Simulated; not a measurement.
# BP/AlN: a barrier between doped leads, part 3 of 4

How does the resistance of BP/AlN depend on the carrier density? The lead is BP zinc blende(001) and the layer set into it AlN zinc blende(001), on a common net of side 3.217 Å (+0.0 % and +3.4 % against typed lattice constants near PBE's). Layer spacings come from each crystal relaxed along the normal on that net, and the joins take bond lengths estimated from both crystals. The first steps treat the bulk crystals alone. PBEsol has lattice constants of its own, so the true strain differs.

PBEsol DFT, plane waves, PAW files (the session's first sound run).

So far. Step 3 (Band edges, strain -0.0001, crystal BP zinc blende(001)): The searched edges give 0.983 eV, as on the mesh. Step 5 (Band edges, strain 0.034, crystal AlN zinc blende(001)): The searched edges give 2.78 eV, as on the mesh.

### Step 6. Conductance between doped leads, carrier density 2e20 electrons a cm³

This step: PBEsol DFT, plane waves, PAW files; ballistic transmission by layer matching, the first crystal as both leads.

System of this step: BP (20) / AlN (4). The cell holds 24 atoms: 10 P, 10 B, 2 N and 2 Al. Cell: a = 3.217 Å, b = 3.217 Å, c = 26.832 Å, α = 90.0°, β = 90.0°, γ = 90.0°. Regions: 0: BP, 20 atoms (10 P and 10 B); 1: AlN, 4 atoms (2 N and 2 Al). The structure's axis is c. The cell carries charge −0.05554.

A background charge fills the lead's band edge, with occupations at 300 K and a denser mesh for the small Fermi surface.

File input.yaml:

```yaml
crystal:
  lattice:
    - [3.217, 0.0, 0.0]
    - [0.0, 3.217, 0.0]
    - [0.0, 0.0, 26.831547289]
  atoms:
    - { symbol: P, position: [0.5, 0.0, 0.0] }
    - { symbol: B, position: [0.5, 0.5, 0.0419864876] }
    - { symbol: P, position: [0.0, 0.5, 0.0839729753] }
    - { symbol: B, position: [0.0, 0.0, 0.1259594629] }
    - { symbol: P, position: [0.5, 0.0, 0.1679459506] }
    - { symbol: B, position: [0.5, 0.5, 0.2099324382] }
    - { symbol: P, position: [0.0, 0.5, 0.2519189258] }
    - { symbol: B, position: [0.0, 0.0, 0.2939054135] }
    - { symbol: P, position: [0.5, 0.0, 0.3358919011] }
    - { symbol: B, position: [0.5, 0.5, 0.3778783888] }
    - { symbol: P, position: [0.0, 0.5, 0.4198648764] }
    - { symbol: B, position: [0.0, 0.0, 0.4618513641] }
    - { symbol: P, position: [0.5, 0.0, 0.5038378517] }
    - { symbol: B, position: [0.5, 0.5, 0.5458243393] }
    - { symbol: P, position: [0.0, 0.5, 0.587810827] }
    - { symbol: B, position: [0.0, 0.0, 0.6297973146] }
    - { symbol: P, position: [0.5, 0.0, 0.6717838023] }
    - { symbol: B, position: [0.5, 0.5, 0.7137702899] }
    - { symbol: P, position: [0.0, 0.5, 0.7557567775] }
    - { symbol: B, position: [0.0, 0.0, 0.7977432652] }
    - { symbol: "N", position: [0.5, 0.0, 0.8219869503] }
    - { symbol: Al, position: [0.5, 0.5, 0.8608127466] }
    - { symbol: "N", position: [0.0, 0.5, 0.8996385428] }
    - { symbol: Al, position: [0.0, 0.0, 0.938464339] }
total_charge: -0.05554
kpoints:
  mp_grid: { grid: [14, 14, 3] }
scf:
  occupations: { method: fermi_dirac, width: 0.02585 }
  max_iter: 120
hamiltonian:
  xc: pbesol
output:
  eigenvalues: true
  transmission: { leads: [[9, 11]], kmesh: [28, 28] }
  write_potential: true
  write_density: true
  volumetric_format: npy
```

Launch:

```console
dft run input.yaml --threads 4 --pin off --max-ram 16384MiB --backend cpu --events-out ev --progress --plain --runs-dir out
```

Numbers of over 12 decimals in the logs are rounded to 6 here.

What it wrote:

```text
[...]
Crystal: 24 atoms, lattice volume = 277.682 Å³
Basis set: ecut = 420 eV, 5433 PW (Γ)
Bands: 73, of which v1, the nominal top of the filled ones, is band 48 counted from 1 (47 counted from 0)
Symmetry: 4 space group operations
[...]
k-points: 128 of 588 (time reversal used)
[...]
SCF iter   1: F=—  HF=-10744.496232 eV  |F-HF|=—  |Δ(HF+E_count)|=         —  Δρ=7.08e-3  dr2=5.68e-1  ethr=1.77e-3  ⟨swp⟩=8.2  Hψ=48261  notcnv=0  defer=685
[...]
SCF iter  16: F=-10744.416664 eV  HF=-10744.416665 eV  |F-HF|=6.57e-8  |Δ(HF+E_count)|=   1.71e-8  Δρ=1.22e-6  dr2=6.78e-8  ethr=1.04e-10  ⟨swp⟩=13.6  Hψ=43338  notcnv=0
SCF 1 converged in 16 iterations: F = -10744.416664 eV  dr2 = 6.78e-8
[...]
transmission: 833 of 8325 steps passed
transmission: 1665 of 8325 steps passed
[...]
transmission: 8325 of 8325 steps passed
Second SCF, for the conductance: iteration 1, dr2 4.015e-3 eV
Second SCF, for the conductance: iteration 2, dr2 2.253e-3 eV
Second SCF, for the conductance: iteration 3, dr2 7.355e-4 eV
Second SCF, for the conductance: iteration 4, dr2 2.535e-4 eV
Second SCF, for the conductance: iteration 5, dr2 1.286e-4 eV
Second SCF, for the conductance: iteration 6, dr2 5.878e-5 eV
Second SCF, for the conductance: iteration 7, dr2 1.361e-5 eV
Second SCF, for the conductance: iteration 8, dr2 3.055e-6 eV
Second SCF, for the conductance: iteration 9, dr2 9.110e-7 eV
Second SCF, for the conductance: iteration 10, dr2 3.074e-7 eV
Second SCF, for the conductance: iteration 11, dr2 1.389e-7 eV
Second SCF, for the conductance: iteration 12, dr2 9.005e-8 eV
transmission: 833 of 8325 steps passed
transmission: 1665 of 8325 steps passed
[...]
transmission: 8325 of 8325 steps passed
SCF converged after 16 iterations
Free energy (F): -10744.416664 eV
[...]
Internal energy: -10744.412826 eV  (E = F + TS)
E sigma→0 (E₀):  -10744.414745 eV
Entropy (-TS):   -0.003838 eV (-0.160 meV/atom)
Fermi energy:    10.152733 eV
[...]
--- Band table (eV; the first three rows and the last of 128) ---
  k-point 0: bands = [... 44 lower, 8.8147, 8.9785, 9.2628, 9.6933, 10.1673, 10.1948, 10.2365, 10.3848, ... 21 higher]
  k-point 1: bands = [... 44 lower, 8.8191, 8.9516, 9.2588, 9.6899, 10.1662, 10.1923, 10.2302, 10.4160, ... 21 higher]
  k-point 2: bands = [... 44 lower, 8.7154, 8.7980, 9.0188, 9.9985, 10.1676, 10.4060, 10.4929, 10.5739, ... 21 higher]
  k-point 127: bands = [... 44 lower, 5.0918, 5.2074, 5.2368, 5.3481, 10.0749, 10.5964, 10.6057, 10.7234, ... 21 higher]
--- Transmission ---
  basis      : 89 plane waves across, 37 finite elements along
  points     : 225, standing for a mesh of 28 x 28
  filling    : by a second SCF (12 iterations) under fermi_dirac of width 0.025852 eV on a mesh of 28 x 28 x 6, whose Fermi level is 10.147413 eV
  energies   : 41 from -0.517040 to 0.517040 eV about the Fermi level, 0.025852 eV apart; the leads are filled to 0.000000 eV, and channels, transmission and decay are at -0.000000 eV
  crystal 0  : P1B1, at the sites [9, 11], period 2.2531 Å, over 22.53 Å; its Hamiltonian steps by up to 16.9 meV
    offset         : up to 0.0000 Å between an atom of the period and one for which it stands
    filled         : 125.7 meV under the level at which it is neutral
    channels       : 2.551020e-3 a spin
    conductance    : 2.4002e12 S/m² at 300 K; may be off by some 0.0 % by where its bands' edges are placed, 234.5 % from the k-mesh, 840.3 % from the distance to neutral
    slowest decay  : 0.0768 /Å at (0.4286, 0.4286)
  junction   : crystal 0 to crystal 0, 10.82 to 35.40 Å
    transmission   : 2.869469e-6 a spin
    conductance    : 2.7159e10 S/m² at 300 K (9.7496e10 on every other point, 2.7240e10 on every other energy)
    error estimate : 0.3 % from the energy spacing and 0.0 % from band edges of the leads and from resonances (wavevectors taken as independent; lower de), 244.3 % from the k-mesh, 123.2 % from the steps of its leads' Hamiltonians or their offsets (lay more layers), 3448.8 % from the distance to neutral
    resistance     : 3.6404e1 Ω µm² beyond half of each lead's own
```

Wall time 23 min (4 threads of Arm Neoverse V2, shared host); peak memory 11 GiB; 75 min of CPU time.

This step gave:

```yaml
free_energy: -10744.4167 eV
fermi_energy: 10.15 eV
transmission_at_the_fermi_level_a_spin_zone_mean: 2.87e-6
channels_of_the_lower_lead: 0.002551
potential_step_in_the_lower_lead: 16.9 meV
ballistic_conductance_of_the_lower_lead: 2.40e12 S/m²
junction_conductance: 2.72e10 S/m²
error_estimates_by_source_in_the_log_s_order: 0.3, 0, 244.3, 123.2, 3449 %
resistance_area_product_beyond_the_leads: 36.40 Ω um²
```

One spin. The transmission, zone mean by energy, zero at the Fermi level of the second SCF:

energy (eV), transmission, zone mean and a bar:
```
   -0.517     0.0000 
   -0.491     0.0000 
   -0.439     0.0000 
   -0.414     0.0000 
   -0.362     0.0000 
   -0.336     0.0000 
   -0.310     0.0000 
   -0.259     0.0000 
   -0.233     0.0000 
   -0.207     0.0000 
   -0.155     0.0000 
   -0.129     0.0000 
   -0.078     0.0000 
   -0.052     0.0000 
   -0.026     0.0000 
    0.000     0.0000 
    0.026     0.0000 
    0.052     0.0000 
    0.078     0.0000 
    0.129     0.0027 ###
    0.155     0.0014 ##
    0.207     0.0016 ##
    0.233     0.0023 ###
    0.259     0.0040 #####
    0.310     0.0071 #########
    0.336     0.0062 ########
    0.362     0.0066 ########
    0.414     0.0092 ############
    0.439     0.0122 ###############
    0.491     0.0206 ##########################
    0.517     0.0238 ##############################
```

One spin. Open channels, zone mean against energy, zero at the Fermi level of the second SCF:

energy (eV), open channels, zone mean and a bar:
```
   -0.517      0.000 
   -0.465      0.000 
   -0.414      0.000 
   -0.362      0.000 
   -0.310      0.000 
   -0.259      0.000 
   -0.233      0.000 
   -0.181      0.000 
   -0.129      0.000 
   -0.078      0.000 
   -0.026      0.000 
    0.000      0.003 
    0.026      0.003 
    0.078      0.013 ##
    0.129      0.022 ###
    0.181      0.068 ########
    0.233      0.091 ###########
    0.259      0.080 ##########
    0.310      0.126 ###############
    0.362      0.168 ####################
    0.414      0.158 ###################
    0.465      0.240 #############################
    0.517      0.247 ##############################
```

Transmission over k1 and k2. At -0.0000 eV from the Fermi level.

Ten even steps from '_' (0.00 × 1e-3) to '@' (1.77 × 1e-3), each cell a mean:
```
________________________________________________________
________________________________________________________
________________________________________________________
________________________________________________________
________________________________________________________
________________________________________________________
________________________________________________________
________________________________________________________
________________________________________________________
________________________________________________________
____________________________@@__________________________
________________________________________________________
________________________________________________________
________________________________________________________
________________________________________________________
________________________________________________________
________________________________________________________
________________________________________________________
________________________________________________________
________________________________________________________
________________________________________________________
________________________________________________________
```
Columns: k1 (b1) from -0.5 to 0.464; rows upwards: k2 (b2) from -0.5 to 0.464.

Open channels of the lower lead over k1 and k2. At -0.0000 eV from the Fermi level.

Ten even steps from '_' (0.00) to '@' (1.57), each cell a mean:
```
________________________________________________________
________________________________________________________
________________________________________________________
________________________________________________________
________________________________________________________
________________________________________________________
________________________________________________________
________________________________________________________
________________________________________________________
________________________________________________________
____________________________@@__________________________
________________________________________________________
________________________________________________________
________________________________________________________
________________________________________________________
________________________________________________________
________________________________________________________
________________________________________________________
________________________________________________________
________________________________________________________
________________________________________________________
________________________________________________________
```
Columns: k1 (b1) from -0.5 to 0.464; rows upwards: k2 (b2) from -0.5 to 0.464.

G = 2.7e10 S/m² (1/G = 36.8 Ω µm²). The largest error estimate is 3449 %, from the leads' distance from neutrality. In the worse lead the potential repeats within 17 meV, which the program lets pass, though it still puts 123 % of error on the junction's conductance through them.

[end of part 3 of 4]

[Logs are printed without paths, hosts, clocks, repeated set-up lines and the standing remarks that a program may print on its own settings, such as how far it seeks lower states.]

[Hosts, paths, dates, database ids (printed as entryN), source tags and the programs' standing remarks are cut or masked in the printed files.]
